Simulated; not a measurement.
**NbTe2 monolayer (2H): phonon inputs changed**

Which inputs matter for the phonons of NbTe2 monolayer (2H), and which break the run?

Program: an electronic-structure code. Level of theory: DFT PBEsol, scalar-relativistic, plane waves, PAW; PAW set soft_1. Results are calculated unless marked as measured.

This is a report of a sequence of runs, with most program output left out.

**1. Starting point**

The cell holds 3 atoms: 1 Nb and 2 Te. Its edges and angles: a = 3.619 Å, b = 3.619 Å, c = 31.000 Å, α = 90.0°, β = 90.0°, γ = 120.0°. It derives from NbTe2. Vacuum lies along c.

**2. Modes at Γ**

The cell comes from relaxations at this level that are not shown. The zone centre comes first: it holds the modes that light can see, as far as symmetry allows. No field response is asked, since the mesh shows no gap.

input.yaml

```yaml
crystal:
  lattice:
    - [3.61901281, 0.0, 0.0]
    - [-1.809506405, 3.1341570301, 0.0]
    - [0.0, 0.0, 31.0]
  atoms:
    - { symbol: Nb, position: [0.3333333333, 0.6666666667, 0.3225806452] }
    - { symbol: Te, position: [0.6666666667, 0.3333333333, 0.382017359] }
    - { symbol: Te, position: [0.6666666667, 0.3333333333, 0.2631439313] }
  periodic: [true, true, false]
kpoints:
  mp_grid: { grid: [18, 18, 1] }
hamiltonian:
  xc: pbesol
  pseudopotentials: { kind: paw, paw: { folder: soft_1 }, xc_functional: pbe }
scf:
  occupations: { method: methfessel_paxton, width: 0.2 }
output:
  eigenvalues: true
phonons:
  method: dfpt
```

Started as:

```
$ dft run input.yaml --threads 8 --pin off --max-ram 16384MiB --backend cpu --events-out ev --progress --plain --runs-dir out
```

The job ended after 90 s (8 threads of Arm Neoverse V2, shared host; peak memory 2.9 GiB).

Numbers from this step:

* gap on the k-mesh: 0 eV
* sum-rule residual before enforcement: 9.70e-5 eV/Å²
* point group: -6m2
* area per atom: 3.781 Å²
* highest optical mode at the zone centre (no LO-TO term): 254.6 cm⁻¹
* lowest optical zone-centre mode: 92.67 cm⁻¹

Patterns of degenerate modes are one choice out of their space. Modes at Γ, with each element's share of the kinetic energy:

```csv
mode,frequency (cm⁻¹),symmetry,Nb %,Te %
1,0.0,acoustic,27,73
2,0.0,acoustic,27,73
3,0.0,acoustic,27,73
4,92.7,E'',0,100
5,92.7,E'',0,100
6,155.3,A1',0,100
7,204.1,E',73,27
8,204.1,E',73,27
9,254.6,A2'',73,27
```

Displacements in mode 5 (92.7 cm⁻¹), the largest set to 1:
```
Nb1  0.00  0.00  0.00
Te2  0.00  1.00  0.00
Te3  0.00 -1.00  0.00
```

Displacements in mode 7 (204.1 cm⁻¹), the largest set to 1:
```
Nb1  0.00  1.00  0.00
Te2  0.00 -0.36  0.00
Te3  0.00 -0.36  0.00
```

Before it was imposed, the acoustic sum rule was missed by 9.7e-5 eV/Å². Small misses are needed for a sound result but don't prove that mesh and cutoff are converged. The lowest optical mode is real, 92.7 cm⁻¹.

**3. The dispersion**

Stability and thermal properties need the whole zone. Linear response on a 4×4×1 q mesh gives force constants as far as a supercell of that size would.

input.yaml: that of step 2 with these lines changed.

```diff
@@ -11,3 +11,3 @@
 kpoints:
-  mp_grid: { grid: [18, 18, 1] }
+  mp_grid: { grid: [20, 20, 1] }
 hamiltonian:
@@ -21 +21,10 @@
   method: dfpt
+  qmesh: [4, 4, 1]
+  temperatures: { t_max: 1000, t_step: 50 }
+  qpath:
+    path:
+      - [0.0, 0.0, 0.0]
+      - [0.5, 0.0, 0.0]
+      - [0.33333333, 0.33333333, 0.0]
+      - [0.0, 0.0, 0.0]
+    npoints: 10
```

Elapsed: 12 min, on 8 threads; peak memory 7.3 GiB; 1.5 h of CPU time.

Numbers from this step:

- sum-rule residual before enforcement: 1.22e-4 eV/Å²
- lowest frequency on the path: -86.94 cm⁻¹
- highest frequency on the path or at a solved wavevector: 254.6 cm⁻¹
- lowest mode on the q mesh (acoustic modes at Γ apart): -83.65 cm⁻¹

Frequencies (cm⁻¹) solved at each irreducible wavevector; negative means imaginary. Frequencies by wavevector, by row:

```csv
q in reciprocal lattice units,star,mode 1,mode 2,mode 3,mode 4,mode 5,mode 6,mode 7,mode 8,mode 9
0 0 0,1,0,0,0,92.7,92.7,155.3,204.1,204.1,254.6
0 0.25 0,6,-83.7,31.2,39.7,106.8,122,129.8,149.7,178.9,231.9
0 -0.5 0,3,-18.8,69.6,78.7,112.5,132.5,137.6,147.9,188.4,208.1
0.25 0.25 0,6,-40,67.9,72.4,127.1,127.5,135.9,141.4,194.2,211.4
```

Symmetry leaves 4 wavevectors to solve. The lowest mode among them, the acoustic zeros apart, lies at q = (0, 0.25, 0) and is imaginary, 83.7i cm⁻¹, so the energy falls along it. Between them the interpolated path dips to 87i cm⁻¹.

**4. Test: the unrelaxed cell**

The change under test: the unrelaxed cell. Away from rest the second derivatives are not those of a minimum. Against the base run the input also has a 2×2×1 q mesh, a 18×18×1 k mesh and a cap on SCF iterations.

The program solves this slab on a cell height of its own, 31.0 Å, in place of the one typed.

input.yaml

```yaml
crystal:
  lattice:
    - [3.67, 0.0, 0.0]
    - [-1.835, 3.17831, 0.0]
    - [0.0, 0.0, 20.0]
  atoms:
    - { symbol: Nb, position: [0.333333, 0.666667, 0.5] }
    - { symbol: Te, position: [0.666667, 0.333333, 0.59] }
    - { symbol: Te, position: [0.666667, 0.333333, 0.41] }
  periodic: [true, true, false]
kpoints:
  mp_grid: { grid: [18, 18, 1] }
hamiltonian:
  xc: pbesol
  pseudopotentials: { kind: paw, paw: { folder: soft_1 }, xc_functional: pbe }
scf:
  occupations: { method: methfessel_paxton, width: 0.2 }
  max_iter: 90
output:
  eigenvalues: true
phonons:
  method: dfpt
  qmesh: [2, 2, 1]
  temperatures: { t_max: 1000, t_step: 50 }
  qpath:
    path:
      - [0.0, 0.0, 0.0]
      - [0.5, 0.0, 0.0]
      - [0.33333333, 0.33333333, 0.0]
      - [0.0, 0.0, 0.0]
    npoints: 10
```

Elapsed: 3 min, on 8 threads; peak memory 2.7 GiB; 23 min of CPU time.

The run finished. A setting was moved off its sound value on purpose, so it serves as a test and not as the result.

The fault put into the input: phonons at the unrelaxed input cell.

**5. Test: Fermi-Dirac smearing 0.25 eV**

The change under test: Fermi-Dirac smearing 0.25 eV. Smearing changes how the states near the Fermi level or the gap screen a displacement. Against the base run the input also has a 2×2×1 q mesh and a 18×18×1 k mesh.

input.yaml, the sections that differ from step 4:

```yaml
crystal:
  lattice:
    - [3.61901281, 0.0, 0.0]
    - [-1.809506405, 3.1341570301, 0.0]
    - [0.0, 0.0, 31.0]
  atoms:
    - { symbol: Nb, position: [0.3333333333, 0.6666666667, 0.3225806452] }
    - { symbol: Te, position: [0.6666666667, 0.3333333333, 0.382017359] }
    - { symbol: Te, position: [0.6666666667, 0.3333333333, 0.2631439313] }
  periodic: [true, true, false]
scf:
  occupations: { method: fermi_dirac, width: 0.25 }
# kpoints, hamiltonian, output, phonons: as in step 4
```

It took 3 min on 8 threads; peak memory 2.9 GiB; 23 min of CPU time.

This step gave:

* sum-rule residual before enforcement: 0.004457 eV/Å²
* lowest frequency on the path: 0 cm⁻¹
* highest frequency on the path or at a solved wavevector: 247.6 cm⁻¹
* mean frequency: 131.1 cm⁻¹
* highest optical mode at the zone centre (no LO-TO term): 247.6 cm⁻¹
* lowest optical zone-centre mode: 94.58 cm⁻¹
* lowest mode on the q mesh (acoustic modes at Γ apart): 71.24 cm⁻¹
* zero-point energy per atom: 24.37 meV
* heat capacity at 300 K: 23.97 J/(mol atoms K)
* vibrational entropy at 300 K: 40.09 J/(mol atoms K)
* edges of the widest gap between branches, on path and mesh: 154.4, 179.5 cm⁻¹

Frequencies (cm⁻¹) solved at each irreducible wavevector; negative means imaginary. Frequencies by wavevector, by row:

```csv
q in reciprocal lattice units,star,mode 1,mode 2,mode 3,mode 4,mode 5,mode 6,mode 7,mode 8,mode 9
0 0 0,1,0,0,0,94.6,94.6,154.4,191.2,191.2,247.6
0 -0.5 0,3,71.2,72.7,82,111.9,134.6,145.5,179.5,206.3,212.7
```

Patterns of degenerate modes are one choice out of their space. Modes at Γ, with each element's share of the kinetic energy:

```csv
mode,frequency (cm⁻¹),symmetry,Nb %,Te %
1,0.0,acoustic,27,73
2,0.0,acoustic,27,73
3,0.0,acoustic,27,73
4,94.6,E'',0,100
5,94.6,E'',0,100
6,154.4,A1',0,100
7,191.2,E',73,27
8,191.2,E',73,27
9,247.6,A2'',73,27
```

With Fermi-Dirac smearing 0.25 eV the modes at Γ move by up to 13.0 cm⁻¹.

**6. Test: a typed displacement of 0.0005 Å**

The change under test: a typed displacement of 0.0005 Å. A short step drowns in force noise and a long one picks up anharmonic terms. Against the base run the input also has finite displacements, to which this key belongs, in place of linear response, in a 2×2×1 supercell and a 18×18×1 k mesh.

input.yaml: that of step 5 with these lines changed.

```diff
@@ -16,3 +16,3 @@
 scf:
-  occupations: { method: fermi_dirac, width: 0.25 }
+  occupations: { method: methfessel_paxton, width: 0.2 }
 output:
@@ -20,4 +20,4 @@
 phonons:
-  method: dfpt
-  qmesh: [2, 2, 1]
+  method: fd
+  supercell: [2, 2, 1]
   temperatures: { t_max: 1000, t_step: 50 }
@@ -30 +30,2 @@
     npoints: 10
+  amplitude: 0.0005
```

Wall time 2.9 min (8 threads); peak memory 6.9 GiB; 23 min of CPU time.

Numbers from this step:

| Quantity | Value |
| --- | --- |
| atoms in the supercell | 12 |
| sum-rule residual before enforcement | 4.68e-5 eV/Å² |
| lowest frequency on the path | -63.12 cm⁻¹ |
| highest frequency on the path or at a solved wavevector | 254.6 cm⁻¹ |
| highest optical mode at the zone centre (no LO-TO term) | 254.6 cm⁻¹ |
| lowest optical zone-centre mode | 92.67 cm⁻¹ |

Patterns of degenerate modes are one choice out of their space. The modes at Γ (shares of kinetic energy by element, %):

```csv
mode,frequency (cm⁻¹),symmetry,Nb %,Te %
1,0.0,acoustic,27,73
2,0.0,acoustic,27,73
3,0.0,acoustic,27,73
4,92.7,E'',0,100
5,92.7,E'',0,100
6,155.3,A1',0,100
7,204.1,E',73,27
8,204.1,E',73,27
9,254.6,A2'',73,27
```

With finite displacements and a typed displacement of 0.0005 Å in place of linear response, the modes at Γ move by less than 0.1 cm⁻¹.

**7. Results**

```json
{
  "highest optical mode at the zone centre (no LO-TO term), base": "255 cm⁻¹",
  "lowest optical zone-centre mode, base": "92.7 cm⁻¹",
  "highest optical mode at the zone centre (no LO-TO term), Fermi-Dirac smearing 0.25 eV": "248 cm⁻¹",
  "lowest optical zone-centre mode, Fermi-Dirac smearing 0.25 eV": "94.6 cm⁻¹",
  "highest optical mode at the zone centre (no LO-TO term), a typed displacement of 0.0005 Å": "255 cm⁻¹",
  "lowest optical zone-centre mode, a typed displacement of 0.0005 Å": "92.7 cm⁻¹"
}
```

What this shows: Of the tests that ran, the largest move (13.0 cm⁻¹) comes with Fermi-Dirac smearing 0.25 eV. With the unrelaxed cell the modes at Γ move by up to 10.3 cm⁻¹, and the result is not to be trusted. With Fermi-Dirac smearing 0.25 eV the modes at Γ move by up to 13.0 cm⁻¹. With finite displacements and a typed displacement of 0.0005 Å in place of linear response, the modes at Γ move by less than 0.1 cm⁻¹. The base run itself has imaginary modes: it ran to its end, but the structure is not a minimum. With no gap, or one that is small against the smearing, the frequencies hang on the k mesh and the smearing, most of all near Kohn anomalies. The phonon runs are without spin polarisation, although the cell has an odd electron count. In a sheet or slab the interpolated bending branch near Γ is rough, since the rotational sum rule isn't imposed. Spin-orbit coupling is left out, which can matter for the heavy elements here. The PAW files were made for PBE and serve the other functionals too. The starting cell was built on a prototype and not taken from a measurement. These are harmonic frequencies at zero temperature: anharmonic shifts, linewidths and thermal expansion are left out.

[Logs are printed without paths, hosts, clocks, repeated set-up lines and the standing remarks that a program may print on its own settings, such as how far it seeks lower states.]

[Hosts, paths, dates, database ids (printed as entryN), source tags and the programs' standing remarks are cut or masked in the printed files.]
